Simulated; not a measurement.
# Simulated STM of Pt(210)

Aim: Tersoff-Hamann images and vacuum spectra of Pt(210).

Main program and level: unnamed code; plane-wave DFT, LDA, built-in PAW, in the first sound run; inputs show where later runs differ.

### Step 1. Starting point

The cell holds 11 atoms: 11 Pt. Cell: a = 3.920 Å, b = 4.801 Å, c = 25.765 Å, α = 90.0°, β = 90.0°, γ = 114.1°. Vacuum lies along c.

### Step 2. Relaxation

The structure is relaxed first, because levels and dipoles at a surface follow the positions of the outer atoms.

Contents of input.yaml:

```yaml
crystal:
  lattice:
    - [3.92, 0.0, 0.0]
    - [-1.96, 4.38269324, 0.0]
    - [0.0, 0.0, 25.7653864718]
  atoms:
    - { symbol: Pt, position: [0.1, 0.2, 0.3298999613] }
    - { symbol: Pt, position: [0.8, 0.6, 0.363919969] }
    - { symbol: Pt, position: [0.5, 0.0, 0.3979399768] }
    - { symbol: Pt, position: [0.2, 0.4, 0.4319599845] }
    - { symbol: Pt, position: [0.9, 0.8, 0.4659799923] }
    - { symbol: Pt, position: [0.6, 0.2, 0.5] }
    - { symbol: Pt, position: [0.3, 0.6, 0.5340200077] }
    - { symbol: Pt, position: [0.0, 0.0, 0.5680400155] }
    - { symbol: Pt, position: [0.7, 0.4, 0.6020600232] }
    - { symbol: Pt, position: [0.4, 0.8, 0.636080031] }
    - { symbol: Pt, position: [0.1, 0.2, 0.6701000387] }
kpoints:
  mp_grid: { grid: [8, 6, 1] }
hamiltonian:
  xc: lda
scf:
  occupations: { method: fermi_dirac, width: 0.1 }
  convergence: { dr2_threshold: 1.0e-08 }
efield:
  axis: 3
  dipole_correction: true
  ramp_position: 0.97
  ramp_width: 0.06
relax:
  f_tol: 0.015
  max_steps: 90
  constraints: [{ sites: [0, 1, 2] }]
output:
  write_potential: true
  write_density: true
  volumetric_format: npy
```

Command:

```
$ dft run input.yaml --threads 4 --pin off --max-ram 6144MiB --backend cpu --events-out ev --progress --plain --runs-dir out
```

Numbers of over 12 decimals in the logs are rounded to 6 here.

What it wrote:

```text
Warning: crystal.symmetry: narrowed to the stabiliser of the k-point mesh — unitary ops 2 → 1; excluded 1 operation that carries a point of the 8×6×1 mesh (shift [0, 0, 0]) off the mesh (the run samples exactly the mesh kpoints.mp_grid names, as under crystal.symmetry.detect: false, and its converged state has the mesh's symmetry, not the crystal's; ε∞, the Born charges and the force constants of a linear response (`dielectric:` by the response, `phonons.method: dfpt`) are averaged over those of the crystal's operations that the state keeps within a tolerance, where `mesh_tensors`, `unaveraged_element` or `gamma_mean_max_change_ev_ang2` stands beside them; [rest of the remark cut]
Engine: dft, x86_64-unknown-linux-gnu
Pseudopotentials: kind: paw
Pseudopotential: Pt, paw, valence charge 18, recommended cutoff 420 eV (normal), Pt.paw
Functional definition: SPW92
  exchange = slater_x
  correlation = pw_c
Crystal: 11 atoms, lattice volume = 442.653 Å³
Basis set: ecut = 420 eV, 8619 PW (Γ)
Bands: 119, of which v1, the nominal top of the filled ones, is band 99 counted from 1 (98 counted from 0)
Symmetry: 1 space group operations
k-points: 26 of 48 (time reversal used)
Non-local potential: Pt, projectors of the file, l = 0: 3, l = 1: 2, l = 2: 2, l = 3: 1
PAW form: soft (Blöchl's): semilocal exchange-correlation on the pseudo side does not see the compensation charge
PAW frozen core: Pt, regenerated for the run's functional, and the local potential with it (the file was generated under x = pbe(κ = 0.804, μ = 0.219515), c = pbe(β = 0.066725))
PAW one-centre angular grid: Pt, 590 points (default); XC on 64 Gauss nodes
Initial density: superposition of atomic densities (neutral atoms: chi_scale 0, normalization atom), corrected by the library's trained network
Initial wavefunctions: pseudopotential atomic-orbital guess
Functional: x = slater, c = lda
SCF iter   1: F=—  HF=-134689.246943 eV  |F-HF|=—  |Δ(HF+E_count)|=         —  Δρ=1.16e-2  dr2=5.06e0  ethr=1.77e-3  p=0.000 e·Å  D=2.05e-13 V/Å  ΔV_dip=-0.00 eV  dr2_dipole=4.64e-8  V_vac-E_F(+/−)=5.14/5.14 eV  ⟨swp⟩=7.5  Hψ=12999  notcnv=0  defer=117
efield: sawtooth ramp at fractional position 0.9700 (set: `efield.ramp_position`, or a place that a band, a saddle search or an elastic batch's reference lends), width 0.0600; the density the first Hamiltonian is built on has a dipole p = 0.000 e·Å; the dipole correction subtracts the counter field D = 2.05e-13 V/Å, which shifts the + side's vacuum level by -0.00 eV against the − side's; the planar-averaged density in the ramp window peaks in size at 7.8e-6 e/Å³
preconditioner: auto → LDOS  [metal: Δε(μ)=0.011 eV  Ē_g=7.146 eV  σ=0.100 eV  W_gap=0.03  n_scr=100 (ndim 8)  ℏωp=18.5 eV  f_vac=0.563  D(μ)=19.55/eV (n_scr^D=164)  β→1.0]
SCF iter   2: F=—  HF=-134689.131537 eV  |F-HF|=—  |Δ(HF+E_count)|=   1.15e-1  Δρ=4.92e-3  dr2=2.54e-1  ethr=1.77e-3  p=0.000 e·Å  D=3.21e-6 V/Å  ΔV_dip=-0.00 eV  dr2_dipole=1.25e-8  V_vac-E_F(+/−)=5.50/5.50 eV  ⟨swp⟩=1.7  Hψ=3611  notcnv=0  defer=180
SCF iter   3: F=—  HF=-134689.122252 eV  |F-HF|=—  |Δ(HF+E_count)|=   9.28e-3  Δρ=2.24e-3  dr2=1.07e-1  ethr=1.28e-4  p=-0.000 e·Å  D=-1.95e-5 V/Å  ΔV_dip=0.00 eV  dr2_dipole=9.84e-9  V_vac-E_F(+/−)=5.51/5.51 eV  ⟨swp⟩=2.0  Hψ=4364  notcnv=0  defer=185
SCF iter   4: F=—  HF=-134689.113503 eV  |F-HF|=—  |Δ(HF+E_count)|=   8.75e-3  Δρ=5.43e-4  dr2=1.91e-3  ethr=5.40e-5  p=0.000 e·Å  D=5.87e-6 V/Å  ΔV_dip=-0.00 eV  dr2_dipole=1.05e-10  V_vac-E_F(+/−)=5.56/5.56 eV  ⟨swp⟩=2.0  Hψ=4087  notcnv=0  defer=185
SCF iter   5: F=—  HF=-134689.113246 eV  |F-HF|=—  |Δ(HF+E_count)|=   2.57e-4  Δρ=2.10e-4  dr2=5.48e-4  ethr=9.63e-7  p=-0.000 e·Å  D=-3.47e-6 V/Å  ΔV_dip=0.00 eV  dr2_dipole=1.95e-11  V_vac-E_F(+/−)=5.57/5.57 eV  ⟨swp⟩=3.1  Hψ=5595  notcnv=0  defer=185
SCF iter   6: F=—  HF=-134689.113238 eV  |F-HF|=—  |Δ(HF+E_count)|=   7.56e-6  Δρ=1.11e-4  dr2=1.37e-4  ethr=2.77e-7  p=-0.000 e·Å  D=-7.26e-7 V/Å  ΔV_dip=0.00 eV  dr2_dipole=9.17e-10  V_vac-E_F(+/−)=5.57/5.57 eV  ⟨swp⟩=1.1  Hψ=3024  notcnv=0  defer=185
SCF iter   7: F=—  HF=-134689.113241 eV  |F-HF|=—  |Δ(HF+E_count)|=   2.63e-6  Δρ=4.88e-5  dr2=2.15e-5  ethr=6.92e-8  p=0.000 e·Å  D=1.77e-7 V/Å  ΔV_dip=-0.00 eV  dr2_dipole=2.24e-10  V_vac-E_F(+/−)=5.57/5.57 eV  ⟨swp⟩=2.1  Hψ=3906  notcnv=0  defer=185
SCF iter   8: F=—  HF=-134689.113244 eV  |F-HF|=—  |Δ(HF+E_count)|=   3.13e-6  Δρ=1.29e-5  dr2=1.50e-6  ethr=1.08e-8  p=0.000 e·Å  D=1.34e-7 V/Å  ΔV_dip=-0.00 eV  dr2_dipole=4.18e-13  V_vac-E_F(+/−)=5.57/5.57 eV  ⟨swp⟩=2.2  Hψ=4226  notcnv=0  defer=185
SCF iter   9: F=—  HF=-134689.113153 eV  |F-HF|=—  |Δ(HF+E_count)|=   9.06e-5  Δρ=3.80e-6  dr2=1.72e-7  ethr=7.60e-10  p=-0.000 e·Å  D=-2.48e-8 V/Å  ΔV_dip=0.00 eV  dr2_dipole=2.63e-11  V_vac-E_F(+/−)=5.57/5.57 eV  ⟨swp⟩=2.0  Hψ=4455  notcnv=0  defer=183
SCF iter  10: F=—  HF=-134689.113153 eV  |F-HF|=—  |Δ(HF+E_count)|=   8.23e-8  Δρ=1.90e-6  dr2=2.96e-8  ethr=8.69e-11  p=0.000 e·Å  D=1.68e-8 V/Å  ΔV_dip=-0.00 eV  dr2_dipole=6.18e-13  V_vac-E_F(+/−)=5.57/5.57 eV  ⟨swp⟩=2.0  Hψ=4273  notcnv=0  defer=183
SCF iter  11: F=-134689.113153 eV  HF=-134689.113153 eV  |F-HF|=4.51e-9  |Δ(HF+E_count)|=   5.47e-9  Δρ=8.58e-7  dr2=6.60e-9  ethr=5.05e-12  p=-0.000 e·Å  D=-4.64e-8 V/Å  ΔV_dip=0.00 eV  dr2_dipole=6.23e-13  V_vac-E_F(+/−)=5.57/5.57 eV  ⟨swp⟩=9.7  Hψ=20702  notcnv=0
SCF 1 converged in 11 iterations: F = -134689.113153 eV  dr2 = 6.60e-9
  greatest PAW one-centre occupation: 1.000 electrons in one spin orbital (limit 2), on the Pt atom at site 4 (counted from 0), in its partial waves of l = 0
relax step   1: F+E_penalty+E_count = -134689.11315339 eV  Δ(F+E_penalty+E_count) = +0.000e0 eV  max|allowed force component| = 1.955e0 eV/Å  Δτ_max = 0.0000 Å  (11 SCF iters, accepted)
Initial density: handed on by an earlier stage of this run
Initial wavefunctions: those handed on with the density
iter 1 solved again at ethr=2.48e-3 eV; its pass at ethr=3.10e-3 eV (dr2=4.91e0 eV) is discarded
SCF iter   1: F=—  HF=-134689.484594 eV  |F-HF|=—  |Δ(HF+E_count)|=         —  Δρ=1.32e-2  dr2=4.18e0  ethr=2.48e-3  p=-0.000 e·Å  D=-2.60e-7 V/Å  ΔV_dip=0.00 eV  dr2_dipole=1.48e0  V_vac-E_F(+/−)=5.53/5.53 eV  ⟨swp⟩=1.0  Hψ=10093  notcnv=0  defer=184
[...]
SCF 3 converged in 11 iterations: F = -134689.447709 eV  dr2 = 7.17e-9
relax step   3: F+E_penalty+E_count = -134689.44770902 eV  Δ(F+E_penalty+E_count) = -7.010e-2 eV  max|allowed force component| = 1.427e-1 eV/Å  Δτ_max = 0.1751 Å  (11 SCF iters, accepted)
[...]
relax step   4: F+E_penalty+E_count = -134689.45489199 eV  Δ(F+E_penalty+E_count) = -7.183e-3 eV  max|allowed force component| = 4.219e-2 eV/Å  Δτ_max = 0.0939 Å  (11 SCF iters, accepted)
SCF iter   1: F=—  HF=-134689.456234 eV  |F-HF|=—  |Δ(HF+E_count)|=         —  Δρ=8.95e-4  dr2=1.52e-3  ethr=7.13e-6  p=-0.010 e·Å  D=-4.26e-3 V/Å  ΔV_dip=0.11 eV  dr2_dipole=5.56e-6  V_vac-E_F(+/−)=5.62/5.51 eV  ⟨swp⟩=3.1  Hψ=6471  notcnv=0  defer=184
efield: sawtooth ramp at fractional position 0.9700 (set: `efield.ramp_position`, or a place that a band, a saddle search or an elastic batch's reference lends), width 0.0600; the density the first Hamiltonian is built on has a dipole p = -0.010 e·Å; the dipole correction subtracts the counter field D = -4.26e-3 V/Å, which shifts the + side's vacuum level by +0.11 eV against the − side's; the planar-averaged density in the ramp window peaks in size at 6.0e-7 e/Å³
preconditioner: auto → LDOS  [metal: Δε(μ)=0.003 eV  Ē_g=7.460 eV  σ=0.100 eV  W_gap=0.01  n_scr=100 (ndim 8)  ℏωp=18.5 eV  f_vac=0.572  D(μ)=19.19/eV (n_scr^D=156)  β→1.0]
SCF iter   2: F=—  HF=-134689.455862 eV  |F-HF|=—  |Δ(HF+E_count)|=   3.71e-4  Δρ=2.98e-4  dr2=6.60e-4  ethr=7.66e-7  p=-0.010 e·Å  D=-4.01e-3 V/Å  ΔV_dip=0.10 eV  dr2_dipole=6.35e-5  V_vac-E_F(+/−)=5.62/5.51 eV  ⟨swp⟩=2.9  Hψ=6500  notcnv=0  defer=184
SCF iter   3: F=—  HF=-134689.455703 eV  |F-HF|=—  |Δ(HF+E_count)|=   1.59e-4  Δρ=8.39e-5  dr2=6.35e-5  ethr=3.33e-7  p=-0.010 e·Å  D=-4.04e-3 V/Å  ΔV_dip=0.10 eV  dr2_dipole=3.18e-8  V_vac-E_F(+/−)=5.62/5.51 eV  ⟨swp⟩=2.1  Hψ=4865  notcnv=0  defer=184
SCF iter   4: F=—  HF=-134689.455689 eV  |F-HF|=—  |Δ(HF+E_count)|=   1.39e-5  Δρ=2.91e-5  dr2=7.72e-6  ethr=3.21e-8  p=-0.010 e·Å  D=-4.03e-3 V/Å  ΔV_dip=0.10 eV  dr2_dipole=3.24e-7  V_vac-E_F(+/−)=5.62/5.51 eV  ⟨swp⟩=3.0  Hψ=5488  notcnv=0  defer=184
SCF iter   5: F=—  HF=-134689.455592 eV  |F-HF|=—  |Δ(HF+E_count)|=   9.70e-5  Δρ=1.41e-5  dr2=2.39e-6  ethr=3.90e-9  p=-0.010 e·Å  D=-4.02e-3 V/Å  ΔV_dip=0.10 eV  dr2_dipole=9.99e-8  V_vac-E_F(+/−)=5.62/5.51 eV  ⟨swp⟩=2.4  Hψ=4819  notcnv=0  defer=184
SCF iter   6: F=—  HF=-134689.455593 eV  |F-HF|=—  |Δ(HF+E_count)|=   1.39e-7  Δρ=6.86e-6  dr2=4.58e-7  ethr=1.21e-9  p=-0.010 e·Å  D=-4.01e-3 V/Å  ΔV_dip=0.10 eV  dr2_dipole=7.68e-10  V_vac-E_F(+/−)=5.62/5.51 eV  ⟨swp⟩=2.3  Hψ=4233  notcnv=0  defer=184
SCF iter   7: F=—  HF=-134689.455593 eV  |F-HF|=—  |Δ(HF+E_count)|=   5.53e-9  Δρ=3.14e-6  dr2=8.44e-8  ethr=2.31e-10  p=-0.010 e·Å  D=-4.01e-3 V/Å  ΔV_dip=0.10 eV  dr2_dipole=2.83e-9  V_vac-E_F(+/−)=5.62/5.51 eV  ⟨swp⟩=2.0  Hψ=4090  notcnv=0  defer=184
SCF iter   8: F=—  HF=-134689.455593 eV  |F-HF|=—  |Δ(HF+E_count)|=   4.42e-9  Δρ=1.11e-6  dr2=1.33e-8  ethr=4.26e-11  p=-0.010 e·Å  D=-4.01e-3 V/Å  ΔV_dip=0.10 eV  dr2_dipole=5.26e-10  V_vac-E_F(+/−)=5.62/5.51 eV  ⟨swp⟩=2.1  Hψ=4367  notcnv=0  defer=184
SCF iter   9: F=-134689.455593 eV  HF=-134689.455593 eV  |F-HF|=2.62e-9  |Δ(HF+E_count)|=  2.91e-11  Δρ=5.51e-7  dr2=3.00e-9  ethr=5.05e-12  p=-0.010 e·Å  D=-4.01e-3 V/Å  ΔV_dip=0.10 eV  dr2_dipole=8.11e-11  V_vac-E_F(+/−)=5.62/5.51 eV  ⟨swp⟩=9.2  Hψ=19754  notcnv=0
SCF 5 converged in 9 iterations: F = -134689.455593 eV  dr2 = 3.00e-9
relax step   5: F+E_penalty+E_count = -134689.45559256 eV  Δ(F+E_penalty+E_count) = -7.006e-4 eV  max|allowed force component| = 1.058e-2 eV/Å  Δτ_max = 0.0186 Å  (9 SCF iters, accepted)
NSCF: frozen V_eff on 26 k-points
the band table was solved once a step of the walk had ended and its energy, with any forces and stress, was formed, with the checks that follow a solve (15586 applications of the Hamiltonian). They found nothing against the state; the energy, forces and stress were not computed again (output.eigenvalues in the input reference)
WARN: The output density's exchange-correlation potential varies sharply where the density is thin. Do not read a vacuum level from v_tot or v_xc, or from such a field of the output density. On a cell that repeats whose density bears no net charge and no dipole along the vacuum's axis use v_es (v_loc + v_h of the components); under efield.dipole_correction with no amplitude use v_es + v_field, which holds any externa [...]
SCF converged after 9 iterations
Free energy (F): -134689.455593 eV
Harris-Foulkes:  -134689.455593 eV  (|F-HF|=2.62e-9)
Internal energy: -134688.844562 eV  (E = F + TS)
E sigma→0 (E₀):  -134689.150077 eV
Entropy (-TS):   -0.611031 eV (-55.548 meV/atom)
Fermi energy:    5.119081 eV
Dipole field:    D = -0.004016 V/Å  (p = -0.009824 e·Å, saw-weighted, corrected)
Work function:   Φ+ = 5.6167 eV   Φ− = 5.5133 eV
Levels:          The Fermi level and band energies are counted from a zero that moves with the ramp; work functions are not
--- Per-component energies (eV) ---
  E_band       = -4991.736342
  E_kinetic    = 7018.222271
  E_local      = -372042.027502  (includes V_loc(G=0)·N_el)
  E_nonlocal   = 2280.512047
  E_hartree    = 182159.818744
  E_xc         = -2857.603792
  E_vxc        = -3321.386255  (∫ρ·V_xc dr)
  E_paw        = -100955.922468  (= ΣΔE_a)
  E_vpaw       = -3246.628149  (= ΣTr[D̂ρ^β])
  E_aug_tail   = 0.001873  (compensation charges beyond the density's cutoff)
  E_efield     = 0.000020  (sawtooth field / dipole correction)
  E_vefield    = -0.057880  (∫n·V_field dr)
  E_ewald      = 149703.051680
  E_core_change = 5.102564  (= ΣΔE_core)
  E_smearing   = -0.611031  (= −TS)
  E_closure    = -0.000000  (closes the sum)
  Σ components = -134689.455593   (vs F -134689.455593, Δ=0.00e0)
--- Forces (eV/Å), atoms counted from 1 ---
  atom   1  Pt     0.00275765     0.12977059     1.80475185
  atom   2  Pt    -0.00329875    -0.07605934    -0.50920986
  atom   3  Pt     0.00064346    -0.04808858    -1.29410116
  atom   4  Pt    -0.00013270    -0.00258878     0.00072230
  atom   5  Pt    -0.00024464    -0.00212406     0.00717565
  atom   6  Pt     0.00016466     0.00096728    -0.00868164
  atom   7  Pt     0.00012833    -0.00064535    -0.00343877
  atom   8  Pt     0.00043815     0.00063908     0.00185026
  atom   9  Pt    -0.00028549     0.00077449     0.00865902
  atom  10  Pt    -0.00029193     0.00416684     0.00295655
  atom  11  Pt     0.00011981    -0.00681328    -0.01058186
  max |Σ_I F_I| component: 1.02e-4 eV/Å
--- Band table (eV; the first three rows and the last of 26) ---
  k-point 0: bands = [... 95 lower, 4.9772, 5.0427, 5.0459, 5.1078, 5.2918, 5.3615, 5.5384, 5.6957, ... 16 higher]
  k-point 1: bands = [... 95 lower, 4.7648, 4.8101, 4.9113, 5.2049, 5.3862, 5.3996, 5.5069, 5.7213, ... 16 higher]
  k-point 2: bands = [... 95 lower, 4.7802, 4.8713, 4.9623, 5.0449, 5.0576, 5.3361, 5.4659, 5.6838, ... 16 higher]
  k-point 25: bands = [... 95 lower, 4.6792, 4.9254, 4.9930, 5.1008, 5.1169, 5.2728, 5.4995, 5.6055, ... 16 higher]
--- Relaxed structure (5 steps of the walk, 5 accepted, 0 SCFs on fresh bases) ---
  F+E_penalty+E_count = -134689.45559256 eV   max|allowed force component| = 1.058e-2 eV/Å
  atoms:
    - { symbol: Pt, position: [0.100000, 0.200000, 0.329900] }
    - { symbol: Pt, position: [0.8, 0.600000, 0.363919969] }
    - { symbol: Pt, position: [0.5, 0.0, 0.3979399768] }
    - { symbol: Pt, position: [0.202523, 0.404762, 0.430004] }
    - { symbol: Pt, position: [0.906467, 0.813162, 0.464372] }
    - { symbol: Pt, position: [0.609268, 0.218655, 0.498259] }
    - { symbol: Pt, position: [0.306132, 0.611843, 0.530731] }
    - { symbol: Pt, position: [0.00837891, 0.017103, 0.562312] }
    - { symbol: Pt, position: [0.721468, 0.443221, 0.601675] }
    - { symbol: Pt, position: [0.415763, 0.831597, 0.632544] }
    - { symbol: Pt, position: [0.109522, 0.219611, 0.657244] }
```

Run time: 1.9 min. Hardware: 4 threads of Intel Xeon Platinum 8488C (Sapphire Rapids), shared host; peak memory 1.8 GiB.

Relaxation path:

```tsv
step	energy less that of the first step (eV)	largest force component (eV/Å)
1	0.0000	1.9547
2	-0.2645	0.6629
3	-0.3346	0.1427
4	-0.3417	0.0422
5	-0.3424	0.0106
```

The atoms that moved most (Å):

```tsv
atom	dx	dy	dz	length
Pt11	-0.001	0.086	-0.331	0.342
Pt9	-0.001	0.189	-0.010	0.190
Pt10	0.000	0.138	-0.091	0.166
Pt8	-0.001	0.075	-0.148	0.166
Pt7	0.001	0.052	-0.085	0.099
Pt6	0.000	0.082	-0.045	0.093
Pt5	0.000	0.058	-0.041	0.071
Pt4	0.001	0.021	-0.050	0.055
```

Final coordinates:

```cif
data_structure
_symmetry_space_group_name_H-M 'P 1'
_symmetry_Int_Tables_number 1
_cell_length_a 3.9200
_cell_length_b 4.8010
_cell_length_c 25.7654
_cell_angle_alpha 90.000
_cell_angle_beta 90.000
_cell_angle_gamma 114.095
_cell_volume 442.65
loop_
_atom_site_label
_atom_site_type_symbol
_atom_site_fract_x
_atom_site_fract_y
_atom_site_fract_z
_atom_site_occupancy
Pt1 Pt 0.10000 0.20000 0.32990 1
Pt2 Pt 0.80000 0.60000 0.36392 1
Pt3 Pt 0.50000 0.00000 0.39794 1
Pt4 Pt 0.20252 0.40476 0.43000 1
Pt5 Pt 0.90647 0.81316 0.46437 1
Pt6 Pt 0.60927 0.21866 0.49826 1
Pt7 Pt 0.30613 0.61184 0.53073 1
Pt8 Pt 0.00838 0.01710 0.56231 1
Pt9 Pt 0.72147 0.44322 0.60167 1
Pt10 Pt 0.41576 0.83160 0.63254 1
Pt11 Pt 0.10952 0.21961 0.65724 1
```

Numbers from this step:

- energy at zero smearing: -134689.1501 eV
- work function, upper face: 5.617 eV
- work function, lower face: 5.513 eV
- dipole along the normal: -0.009824 e·Å
- step between the vacuum levels: 0.1035 eV

The relaxation took 5 steps and lowered the energy by 0.34 eV; the largest force on the free atoms ends at 0.011 eV/Å.

The work function of the upper face is 5.62 eV.

(Part 1 of 3 ends here.)

[Logs are printed without paths, hosts, clocks, repeated set-up lines and the standing remarks that a program may print on its own settings, such as how far it seeks lower states.]

[Hosts, paths, dates, database ids (printed as entryN), source tags and the programs' standing remarks are cut or masked in the printed files.]
